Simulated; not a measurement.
# PbO2 monolayer (2H): phonon inputs changed, part 2 of 2

Aim: a phonon run on PbO2 monolayer (2H) at the usual settings, then tests of other inputs against it.

DFT PBE, scalar-relativistic, plane waves, PAW.

So far, highest frequency on the path or at a solved wavevector (cm⁻¹): step 3 (response at finite wavevector) 529.

## (5) Test: a typed displacement of 0.0005 Å

The change under test: a typed displacement of 0.0005 Å. A short step drowns in force noise and a long one picks up anharmonic terms. Against the base run the input also has finite displacements, to which this key belongs, in place of linear response, in a 2×2×1 supercell.

input.yaml reads:

```yaml
crystal:
  lattice:
    - [3.2725003306, 0.0, 0.0]
    - [-1.6362501653, 2.8340684201, 0.0]
    - [0.0, 0.0, 28.7]
  atoms:
    - { symbol: Pb, position: [0.3333333333, 0.6666666667, 0.3484320557] }
    - { symbol: O, position: [0.6666666667, 0.3333333333, 0.3933859536] }
    - { symbol: O, position: [0.6666666667, 0.3333333333, 0.3034781579] }
  periodic: [true, true, false]
kpoints:
  mp_grid: { grid: [18, 18, 1] }
hamiltonian:
  xc: pbe
scf:
  occupations: { method: methfessel_paxton, width: 0.15 }
output:
  eigenvalues: true
phonons:
  method: fd
  supercell: [2, 2, 1]
  temperatures: { t_max: 1000, t_step: 50 }
  qpath:
    path:
      - [0.0, 0.0, 0.0]
      - [0.5, 0.0, 0.0]
      - [0.33333333, 0.33333333, 0.0]
      - [0.0, 0.0, 0.0]
    npoints: 10
  amplitude: 0.0005
```

On the command line:

```bash
$ dft run input.yaml --threads 8 --pin off --max-ram 14336MiB --backend cpu --events-out ev --progress --plain --runs-dir out
```

Numbers of over 12 decimals in the logs are rounded to 6 here.

Output:

```text
Engine: dft, aarch64-unknown-linux-gnu
Pseudopotentials: kind: paw
Pseudopotential: Pb, paw, valence charge 14, recommended cutoff 420 eV (normal), Pb.paw
Pseudopotential: O, paw, valence charge 6, recommended cutoff 420 eV (normal), O.paw
Functional definition: PBE
  parameter kappa = 0.804
  parameter beta = 0.066725
  exchange = pbe_x(kappa = kappa, mu = beta*pi^2/3)
  correlation = pbe_c(beta = beta)
Crystal: 12 atoms, lattice volume = 1064.711 Å³
Basis set: ecut = 420 eV, 20699 PW (Γ), exchange–correlation on 90×90×384 points (8 copies of the dense FFT grid, shifted against one another)
Bands: 68, of which v1, the nominal top of the filled ones, is band 52 counted from 1 (51 counted from 0)
Symmetry: 48 space group operations
k-points: 12 of 81 (time reversal used)
Non-local potential: Pb, projectors of the file, l = 0: 2, l = 1: 2, l = 2: 2, l = 3: 2
Non-local potential: O, projectors of the file, l = 0: 2, l = 1: 2, l = 2: 1
PAW form: soft (Blöchl's): semilocal exchange-correlation on the pseudo side does not see the compensation charge
PAW one-centre angular grid: Pb, 590 points (default); XC on 64 Gauss nodes
PAW one-centre angular grid: O, 110 points (default); XC on 64 Gauss nodes
Initial density: handed on by an earlier stage of this run
Initial wavefunctions: those handed on with the density
Functional: x = pbe(κ = 0.804, μ = 0.219515), c = pbe(β = 0.066725)
SCF iter   1: F=—  HF=-52149.350257 eV  |F-HF|=—  |Δ(HF+E_count)|=         —  Δρ=3.84e-9  dr2=7.67e-14  ethr=1.00e-12  ⟨swp⟩=3.0  Hψ=1997  notcnv=0  defer=4
preconditioner: auto → LDOS  [insulator: Δε(μ)=0.169 eV  Ē_g=15.845 eV  σ=0.150 eV  W_gap=0.68  n_scr=94 (ndim 8)  ℏωp=11.6 eV  f_vac=0.807  D(μ)=5.83/eV (n_scr^D=8)  ε∞_Penn≈1.5  β→1.0]
SCF iter   2: F=-52149.350257 eV  HF=-52149.350257 eV  |F-HF|=8.73e-11  |Δ(HF+E_count)|=  6.55e-11  S|Δr|=    0.00e0  Δρ=1.59e-9  dr2=2.71e-14  ethr=1.00e-12  ⟨swp⟩=15.8  Hψ=5127  notcnv=0
SCF 1 converged in 2 iterations: F = -52149.350257 eV  dr2 = 2.71e-14
[...]
Symmetry: 2 space group operations
k-points: 25 of 81 (time reversal used)
[...]
SCF 2 converged in 10 iterations: F = -52149.350256 eV  dr2 = 3.38e-14
[...]
SCF 3 converged in 10 iterations: F = -52149.350256 eV  dr2 = 5.01e-14
[...]
SCF 4 converged in 11 iterations: F = -52149.350255 eV  dr2 = 6.38e-14
[...]
```

Run time: 89 s. Hardware: 8 threads of Arm Neoverse V2, shared host; peak memory 3.7 GiB.

The run was cut off at the time limit after its SCF cycle had converged; no result of it is taken.

The program's message: “Warning: RAYON”

## (6) Test: a typed displacement of 0.002 Å

The change under test: a typed displacement of 0.002 Å. A short step drowns in force noise and a long one picks up anharmonic terms. Against the base run the input also has finite displacements, to which this key belongs, in place of linear response, in a 2×2×1 supercell.

Changes to input.yaml since step 5:

```diff
@@ -29,2 +29,2 @@
     npoints: 10
-  amplitude: 0.0005
+  amplitude: 0.002
```

Output:

```text
Engine: dft, aarch64-unknown-linux-gnu
Pseudopotentials: kind: paw
Pseudopotential: Pb, paw, valence charge 14, recommended cutoff 420 eV (normal), Pb.paw
Pseudopotential: O, paw, valence charge 6, recommended cutoff 420 eV (normal), O.paw
Functional definition: PBE
  parameter kappa = 0.804
  parameter beta = 0.066725
  exchange = pbe_x(kappa = kappa, mu = beta*pi^2/3)
  correlation = pbe_c(beta = beta)
Crystal: 12 atoms, lattice volume = 1064.711 Å³
Basis set: ecut = 420 eV, 20699 PW (Γ), exchange–correlation on 90×90×384 points (8 copies of the dense FFT grid, shifted against one another)
Bands: 68, of which v1, the nominal top of the filled ones, is band 52 counted from 1 (51 counted from 0)
Symmetry: 48 space group operations
k-points: 12 of 81 (time reversal used)
Non-local potential: Pb, projectors of the file, l = 0: 2, l = 1: 2, l = 2: 2, l = 3: 2
Non-local potential: O, projectors of the file, l = 0: 2, l = 1: 2, l = 2: 1
PAW form: soft (Blöchl's): semilocal exchange-correlation on the pseudo side does not see the compensation charge
PAW one-centre angular grid: Pb, 590 points (default); XC on 64 Gauss nodes
PAW one-centre angular grid: O, 110 points (default); XC on 64 Gauss nodes
Initial density: handed on by an earlier stage of this run
Initial wavefunctions: those handed on with the density
Functional: x = pbe(κ = 0.804, μ = 0.219515), c = pbe(β = 0.066725)
SCF iter   1: F=—  HF=-52149.350257 eV  |F-HF|=—  |Δ(HF+E_count)|=         —  Δρ=4.75e-8  dr2=1.41e-11  ethr=1.00e-12  ⟨swp⟩=3.0  Hψ=1997  notcnv=0  defer=4
preconditioner: auto → LDOS  [insulator: Δε(μ)=0.169 eV  Ē_g=15.845 eV  σ=0.150 eV  W_gap=0.68  n_scr=94 (ndim 8)  ℏωp=11.6 eV  f_vac=0.807  D(μ)=5.83/eV (n_scr^D=8)  ε∞_Penn≈1.5  β→1.0]
SCF iter   2: F=-52149.350257 eV  HF=-52149.350257 eV  |F-HF|=3.35e-10  |Δ(HF+E_count)|=  3.93e-10  S|Δr|=    0.00e0  Δρ=2.02e-8  dr2=2.66e-12  ethr=1.00e-12  ⟨swp⟩=14.9  Hψ=4245  notcnv=0
SCF 1 converged in 2 iterations: F = -52149.350257 eV  dr2 = 2.66e-12
[...]
Symmetry: 2 space group operations
k-points: 25 of 81 (time reversal used)
[...]
SCF 2 converged in 10 iterations: F = -52149.350243 eV  dr2 = 1.84e-12
[...]
SCF 3 converged in 7 iterations: F = -52149.350244 eV  dr2 = 1.16e-12
[...]
SCF 4 converged in 11 iterations: F = -52149.350230 eV  dr2 = 3.55e-13
[...]
```

Elapsed: 89 s, on 8 threads; peak memory 3.7 GiB.

The run was cut off at the time limit after its SCF cycle had converged; no result of it is taken.

The program's message: “Warning: RAYON”

## (7) Summary of results

| Property | Result |
| --- | --- |
| highest optical mode at the zone centre (no LO-TO term), base | 529 cm⁻¹ |
| lowest optical zone-centre mode, base | -102 cm⁻¹ |

With finite displacements and looser force threshold in place of linear response, the modes at Γ move by up to 7.7 cm⁻¹, and the result is not to be trusted. With a typed displacement of 0.0005 Å the run was stopped at its time limit after 89 s, which says nothing on the setting. With a typed displacement of 0.002 Å the run was stopped at its time limit after 89 s, which says nothing on the setting. The base run itself has imaginary modes: it ran to its end, but the structure is not a minimum. With no gap, or one that is small against the smearing, the frequencies hang on the k mesh and the smearing, most of all near Kohn anomalies. In a sheet or slab the interpolated bending branch near Γ is rough, since the rotational sum rule isn't imposed. A semilocal functional can close a gap that the real compound would have, so the metallic treatment may be an artefact of the level. Spin-orbit coupling is left out, which can matter for the heavy elements here. A phonon run warned that its eigensolver left some bands unconverged in a pass. The starting cell was built on a prototype and not taken from a measurement. These are harmonic frequencies at zero temperature: anharmonic shifts, linewidths and thermal expansion are left out.

[Logs are printed without paths, hosts, clocks, repeated set-up lines and the standing remarks that a program may print on its own settings, such as how far it seeks lower states.]

[Hosts, paths, dates, database ids (printed as entryN), source tags and the programs' standing remarks are cut or masked in the printed files.]
